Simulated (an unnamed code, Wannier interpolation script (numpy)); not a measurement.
# 1T YF2 monolayer: anomalous Hall and Nernst conductivities from Wannier functions

How large a transverse current does the Berry curvature of 1T YF2 monolayer drive, and how does it follow the filling?

Calculated with the unnamed code; PBE, plane waves, spinors with spin–orbit coupling; Wannier interpolation.

## 1. Set-up

The cell holds 3 atoms: 1 Y and 2 F. Its edges and angles: a = 3.389 Å, b = 3.389 Å, c = 15.850 Å, α = 90.0°, β = 90.0°, γ = 120.0°. own sheet built from covalent radii, 13 A of vacuum; start for a relaxation. Vacuum lies along c.

 

## 2. Coarse relaxation

The built sheet is only a guess, so atoms and in-plane cell are relaxed first, cheaply: no spin–orbit coupling and a coarse mesh. The height of the cell is held.

input.yaml

```yaml
crystal:
  lattice:
    - [3.38884, 0.0, 0.0]
    - [-1.69442, 2.934822, 0.0]
    - [0.0, 0.0, 15.85]
  atoms:
    - { symbol: "Y", position: [0.0, 0.0, 0.5], spin: 1.0 }
    - { symbol: F, position: [0.33333333, 0.66666667, 0.58991866] }
    - { symbol: F, position: [0.66666667, 0.33333333, 0.41008134] }
magnetization:
  spin_polarized: true
kpoints:
  mp_grid: { grid: [6, 6, 1] }
scf:
  occupations: { method: fermi_dirac, width: 0.05 }
  max_iter: 100
hamiltonian:
  xc: pbe
relax:
  adjacent_minimum: "off"
  f_tol: 0.05
  max_steps: 40
  cell: { fix: [c, alpha, beta] }
```

Started as:

```bash
dft run input.yaml --threads 4 --pin off --max-ram 10240MiB --backend cpu --events-out ev --progress --plain --runs-dir out
```

Numbers of over 12 decimals in the logs are rounded to 6 here.

Output:

```text
Engine: dft, aarch64-unknown-linux-gnu
Pseudopotentials: kind: paw
Pseudopotential: Y, paw, valence charge 11, recommended cutoff 420 eV (normal), Y.paw
Pseudopotential: F, paw, valence charge 7, recommended cutoff 420 eV (normal), F.paw
Functional definition: PBE
  parameter kappa = 0.804
  parameter beta = 0.066725
[...]
F+E_penalty+E_count = -5469.21482963 eV   max|allowed force component| = 1.965e-3 eV/Å   (the final SCF, on the basis selected at the relaxed cell)
  cell:  # Å, volume = 158.5118 Å³
    - [3.398215, 0, 0]
    - [-1.699107, 2.942940, 0]
    - [0, 0, 15.85]
  atoms:
    - { symbol: Y, position: [0, 0, 0.500000] }
    - { symbol: F, position: [0.333333, 0.666667, 0.582514] }
    - { symbol: F, position: [0.666667, 0.333333, 0.417486] }
[key lines of the parts left out:]
SCF converged after 6 iterations
Magnetization: 0.8241 μB (12.9120 up, 12.0880 down)
Free energy (F): -5469.214830 eV
Fermi energy:    0.827547 eV
P = ⅓ Tr σ = -0.0052 GPa (-0.052 kbar)
```

Elapsed: 7 s, on 4 threads of Arm Neoverse V1, shared host; peak memory 0.41 GiB.

Relaxation path:

| step | energy less that of the first step (eV) | largest force component (eV/Å) | pressure (GPa) | volume (Å³) |
| --- | --- | --- | --- | --- |
| 1 | 0.0000 | 0.8102 | -1.52 | 157.64 |
| 2 | -0.0627 | 0.3612 | 0.77 | 159.65 |
| 3 | -0.0875 | 0.0675 | 0.02 | 159.92 |
| 4 | -0.0902 | 0.0253 | -0.08 | 158.63 |
| 5 | -0.0904 | 0.0020 | -0.01 | 158.51 |
| 6* | -0.0911 | 0.0020 | -0.01 | 158.51 |

Relaxation steps marked * repeat the geometry before them on a plane-wave basis chosen anew for their cell, so energy and pressure can jump there.

The run keeps the 12 symmetry operations that it works with, so distortions that break them were not tested.

| cell as run | before | after | change |
| --- | --- | --- | --- |
| a (Å) | 3.389 | 3.398 | +0.3 % |
| b (Å) | 3.389 | 3.398 | +0.3 % |

The atoms that moved most (Å, along periodic axes as changes of fractional coordinates times the final cell, across vacuum about the mean position):

| atom | dx | dy | dz | length |
| --- | --- | --- | --- | --- |
| F2 | 0.000 | 0.000 | -0.117 | 0.117 |
| F3 | 0.000 | 0.000 | 0.117 | 0.117 |

Final coordinates:

```xyz
3
Lattice="3.3982 0.0000 0.0000 -1.6991 2.9429 0.0000 0.0000 0.0000 15.8500" Properties=species:S:1:pos:R:3
Y     0.0000    0.0000    7.9250
F     0.0000    1.9620    9.2329
F     1.6991    0.9810    6.6171
```

## 3. Relaxation

A finer mesh and a tighter force limit carry the relaxation on; a new start also renews the basis for the changed cell.

input.yaml, the sections that differ from step 2:

```yaml
crystal:
  lattice:
    - [3.3982145245, 0.0, 0.0]
    - [-1.6991072622, 2.9429401057, 0.0]
    - [0.0, 0.0, 15.85]
  atoms:
    - { symbol: "Y", position: [0.0, 0.0, 0.5], spin: 1.0 }
    - { symbol: F, position: [0.3333333333, 0.6666666667, 0.5825143473] }
    - { symbol: F, position: [0.6666666667, 0.3333333333, 0.4174856527] }
kpoints:
  mp_grid: { grid: [8, 8, 1] }
relax:
  adjacent_minimum: "off"
  f_tol: 0.01
  max_steps: 60
  cell: { fix: [c, alpha, beta] }
# magnetization, scf, hamiltonian: as in step 2
```

Output:

```text
[...]
Crystal: 3 atoms, lattice volume = 158.512 Å³
Basis set: ecut = 420 eV, 3113 PW (Γ), exchange–correlation on 48×48×216 points (8 copies of the dense FFT grid, shifted against one another)
Bands: 17, of which v1, the nominal top of the filled ones, is band 13 counted from 1 (12 counted from 0)
Symmetry: 12 space group operations
[...]
P = ⅓ Tr σ = -0.0114 GPa (-0.114 kbar)
--- Relaxed structure (3 steps of the walk, 3 accepted, 2 SCFs on fresh bases) ---
[...]
cell:  # Å, volume = 156.6460 Å³
    - [3.378156, -2.8697195763238037e-11, 0]
    - [-1.689078, 2.925569, 0]
    - [0, 0, 15.85]
  atoms:
    - { symbol: Y, position: [0, 0, 0.500000] }
    - { symbol: F, position: [0.333333, 0.666667, 0.582924] }
    - { symbol: F, position: [0.666667, 0.333333, 0.417076] }
[key lines of the parts left out:]
SCF converged after 5 iterations
Magnetization: 0.3787 μB (12.6894 up, 12.3106 down)
Free energy (F): -5469.214969 eV
Fermi energy:    0.800929 eV
```

The job ended after 5.8 s (4 threads; peak memory 0.42 GiB).

The steps of the relaxation:

| step | energy less that of the first step (eV) | largest force component (eV/Å) | pressure (GPa) | volume (Å³) |
| --- | --- | --- | --- | --- |
| 1 | 0.0000 | 0.0319 | -0.20 | 158.51 |
| 2 | -0.0024 | 0.0010 | -0.02 | 157.19 |
| 3* | -0.0013 | 0.0009 | -0.04 | 157.19 |
| 4 | -0.0019 | 0.0059 | -0.01 | 156.65 |
| 5* | -0.0015 | 0.0060 | -0.01 | 156.65 |

Relaxation steps marked * repeat the geometry before them on a plane-wave basis chosen anew for their cell, so energy and pressure can jump there.

Forces are held to the 12 operations that the run works with; a distortion that breaks them can't arise in this run.

| cell as run | before | after | change |
| --- | --- | --- | --- |
| a (Å) | 3.398 | 3.378 | -0.6 % |
| b (Å) | 3.398 | 3.378 | -0.6 % |

Final coordinates:

```cif
data_structure
_symmetry_space_group_name_H-M 'P 1'
_symmetry_Int_Tables_number 1
_cell_length_a 3.3782
_cell_length_b 3.3782
_cell_length_c 15.8500
_cell_angle_alpha 90.000
_cell_angle_beta 90.000
_cell_angle_gamma 120.000
_cell_volume 156.65
loop_
_atom_site_label
_atom_site_type_symbol
_atom_site_fract_x
_atom_site_fract_y
_atom_site_fract_z
_atom_site_occupancy
Y1 Y 0.00000 0.00000 0.50000 1
F2 F 0.33333 0.66667 0.58292 1
F3 F 0.66667 0.33333 0.41708 1
```

The net moment goes from 0.82 to 0.38 μB between the two meshes, so the state isn't converged in the mesh.

The relaxations use PAW potentials, the runs below norm-conserving ones.

## 4. The state with spin–orbit coupling

Without spin–orbit coupling the anomalous Hall conductivity of a collinear magnet vanishes, so the run uses two-component states. It also sets the energy scale for the windows of the Wannier step. With the coupling on, the direction of the moments lowers the symmetry and decides which components may be finite. A path through the zone is solved too, as a test for the model.

Starting order: parallel moments, majority spin along (0.00, 0.00, 1.00).

input.yaml

```yaml
crystal:
  lattice:
    - [3.3781558529, 0.0, 0.0]
    - [-1.6890779264, 2.9255687866, 0.0]
    - [0.0, 0.0, 15.85]
  atoms:
    - { symbol: "Y", position: [0.0, 0.0, 0.5], spin: 1.0, spin_axis: [0.0, 0.0, 1.0] }
    - { symbol: F, position: [0.3333333333, 0.6666666667, 0.5829238299] }
    - { symbol: F, position: [0.6666666667, 0.3333333333, 0.4170761701] }
kpoints:
  mp_grid: { grid: [7, 7, 1] }
  band_path:
    path:
      - [0.0, 0.0, 0.0]
      - [0.5, 0.0, 0.0]
      - [0.3333333333, 0.3333333333, 0.0]
      - [0.0, 0.0, 0.0]
    npoints: 15
scf:
  occupations: { method: fermi_dirac, width: 0.05 }
  n_extra_bands: 13
  max_iter: 120
hamiltonian:
  xc: pbe
  pseudopotentials: { kind: nc_fr }
magnetization:
  noncollinear: true
  spin_orbit: true
basis:
  ecutwfc: 910.0
output:
  write_bands: true
  eigenvalues: true
checkpoint:
  write: ck
```

Output:

```text
Warning: basis.ecutwfc = 910 eV is below the records' recommended 1142.878222 eV, and the density's cutoff is lower with it unless basis.ecutrho_ratio is high enough to keep the records' density cutoff: compare with a run at a higher cutoff
[...]
Crystal: 3 atoms, lattice volume = 156.646 Å³
Basis set: ecut = 910 eV, 9803 PW (Γ)
Bands: 38, of which v1, the nominal top of the filled ones, is band 25 counted from 1 (24 counted from 0)
Symmetry: 6 space group operations + 6 with time reversal
[...]
k-points: 8 of 49 (time reversal used)
Projection manifold: j_resolved (fully-relativistic pseudo-atomic orbitals)
[...]
Starting moments: Σ|m| = 1 μB on 1 of 3 sites
[...]
SCF iter   1: F=—  HF=-2457.783387 eV  |F-HF|=—  |Δ(HF+E_count)|=         —  Δρ=5.33e-2  dr2=4.37e0  dr2_m=2.13e-1  ethr=3.10e-3  |M|=5.00e-1 ∫|m|=5.00e-1 μB  |m|>n=1.8e-1 m-floor=1.8e-1 τ_xc=0.0e0 mc-row=1.8e-1  β_m=0.30  ⟨swp⟩=10.5  Hψ=2026  notcnv=0  defer=17
[...]
SCF iter   6: F=—  HF=-2456.549676 eV  |F-HF|=—  |Δ(HF+E_count)|=   3.97e-3  Δρ=4.64e-3  dr2=4.38e-5  dr2_m=7.72e-3  ethr=2.41e-6  |M|=4.44e-1 ∫|m|=4.44e-1 μB  |m|>n=1.0e-2 m-floor=1.1e-2 τ_xc=2.1e-4 mc-row=1.1e-2 uncertified=11872  β_m=0.30  ⟨swp⟩=2.5  Hψ=522  notcnv=0  defer=34
[...]
spin-set hold released at iteration 6 (site moments contracting): the magnetisation degrees of freedom join the quasi-Newton model from the next iteration; the mixer history was flushed
SCF iter   7: F=—  HF=-2456.551921 eV  |F-HF|=—  |Δ(HF+E_count)|=   2.25e-3  Δρ=3.32e-3  dr2=2.24e-5  dr2_m=3.96e-3  ethr=1.75e-7  |M|=4.50e-1 ∫|m|=4.51e-1 μB  |m|>n=1.0e-2 m-floor=1.0e-2 τ_xc=2.2e-4 mc-row=1.0e-2 uncertified=10030  β_m=0.65  ⟨swp⟩=2.8  Hψ=513  notcnv=0  defer=34
[...]
SCF iter  15: F=-2456.555552 eV  HF=-2456.555552 eV  |F-HF|=1.93e-10  |Δ(HF+E_count)|=   3.02e-9  Δρ=4.68e-7  dr2=4.91e-11  dr2_m=8.05e-11  ethr=5.93e-12  |M|=5.25e-1 ∫|m|=5.26e-1 μB  |m|>n=1.3e-2 m-floor=1.3e-2 τ_xc=4.0e-4 mc-row=1.3e-2 uncertified=216  ⟨swp⟩=4.1  Hψ=886  notcnv=0
SCF 1 converged in 15 iterations: F = -2456.555552 eV  dr2 = 4.91e-11
NSCF: frozen V_eff on 46 k-points
SCF converged after 15 iterations
Magnetization: |M| = 0.5246 μB,  M = (+0.0000, +0.0000, +0.5246) μB
Absolute magnetization: 0.5261 μB (∫|m|)
  site 0: m = (+0.0000, +0.0000, +0.1462) μB, |m| = 0.1462 μB  (R = 0.97 Å)
  site 1: m = (+0.0000, +0.0000, +0.0313) μB, |m| = 0.0313 μB  (R = 0.97 Å)
  site 2: m = (+0.0000, +0.0000, +0.0313) μB, |m| = 0.0313 μB  (R = 0.97 Å)
Free energy (F): -2456.555552 eV
[...]
Internal energy: -2456.543047 eV  (E = F + TS)
E sigma→0 (E₀):  -2456.549300 eV
Entropy (-TS):   -0.012505 eV (-4.168 meV/atom)
Fermi energy:    0.896338 eV
[...]
--- Band table (eV; the first three rows and the last of 8) ---
  k-point 0: bands = [... 21 lower, -6.3317, -6.3294, -6.2855, 0.3346, 0.9082, 1.8773, 2.0268, 2.0362, ... 9 higher]
  k-point 1: bands = [... 21 lower, -6.3790, -6.3389, -6.2981, 0.7615, 1.3543, 1.5265, 2.0172, 2.1561, ... 9 higher]
  k-point 2: bands = [... 21 lower, -6.4245, -6.3477, -6.2942, 0.4420, 0.9994, 2.1669, 2.6927, 2.9245, ... 9 higher]
  k-point 7: bands = [... 21 lower, -6.5182, -6.4795, -6.4293, 1.1129, 1.7043, 1.8707, 2.4014, 3.2193, ... 9 higher]
```

Run time: 52 s. Hardware: 4 threads; peak memory 1.5 GiB; 3.3 min of CPU time.

Numbers from this step:

* Fermi energy: 0.8963 eV
* magnetization: 0.5246 μB

Spin moment about the atom, smooth weight 0.5 Å wide by atom:

| atom | x (μB) | y (μB) | z (μB) | size |
| --- | --- | --- | --- | --- |
| Y1 | 0.000 | 0.000 | 0.192 | 0.192 |
| F2 | 0.000 | 0.000 | 0.065 | 0.065 |
| F3 | 0.000 | 0.000 | 0.065 | 0.065 |

The run ends ferromagnetic, in the typed pattern.

The cutoff lies under the one recommended for these potentials, to save time; total energies need not be converged at it.

## 5. Topological invariants

The run restarts from the converged density, follows the filled states over planes of the zone, and reads parities where the symmetry of the state allows it.

input.yaml, the sections that differ from step 4:

```yaml
kpoints:
  mp_grid: { grid: [7, 7, 1] }
checkpoint:
  read: ck
output:
  topological_invariants: true
# crystal, scf, hamiltonian, magnetization, basis: as in step 4
```

Output:

```text
[...]
Crystal: 3 atoms, lattice volume = 156.646 Å³
Basis set: ecut = 910 eV, 9803 PW (Γ)
Bands: 38, of which v1, the nominal top of the filled ones, is band 25 counted from 1 (24 counted from 0)
Symmetry: 6 space group operations + 6 with time reversal
[...]
k-points: 8 of 49 (time reversal used)
[...]
smallest direct gap kept (no minimum is searched for): 0.0089 eV, known to 1.0e-3 eV, at k = (0.1235, 0.7531, 0.0000) in reciprocal vectors
  plane       C
  k3 = 0      –   in a cell that reaches it, or an image of one, bands 25 and 26 are not found separated: smallest gap kept 0.0089 eV, known to 1.0e-3 eV, at k = (0.1235, 0.7531, 0.0000) in reciprocal vectors
[key lines of the parts left out:]
Converged-ψ floor refinement (derivative, response, wavefunction or occupation consumer): ⟨swp⟩=12.4  Hψ=1489  notcnv=0
SCF converged after 2 iterations
Magnetization: |M| = 0.5246 μB,  M = (+0.0000, +0.0000, +0.5246) μB
Free energy (F): -2456.555552 eV
Fermi energy:    0.896329 eV
```

Elapsed: 40 s, on 4 threads; peak memory 1.6 GiB.

Planes of the zone:

| normal | place | result |
| --- | --- | --- |
| b3 | centre | bands touch or are unresolved |

The lowest 25 bands and the next ones touch, or come too close for this mesh to tell, so no index of the whole zone is read.

(Part 1 of 2 ends here.)

[Logs and program files are shortened in this print: banners, set-up blocks, solver, clock and traceback lines can be left out without a mark of their own.]

[Logs are printed without paths, hosts, clocks, repeated set-up lines and the standing remarks that a program may print on its own settings, such as how far it seeks lower states.]

[Hosts, paths, dates, database ids (printed as entryN), source tags and the programs' standing remarks are cut or masked in the printed files.]

[Where a cell is said to come from a database of computed structures, the database is the Materials Project.]

[Lattice constants of own cells that a recipe calls measured were typed without a cited source.]
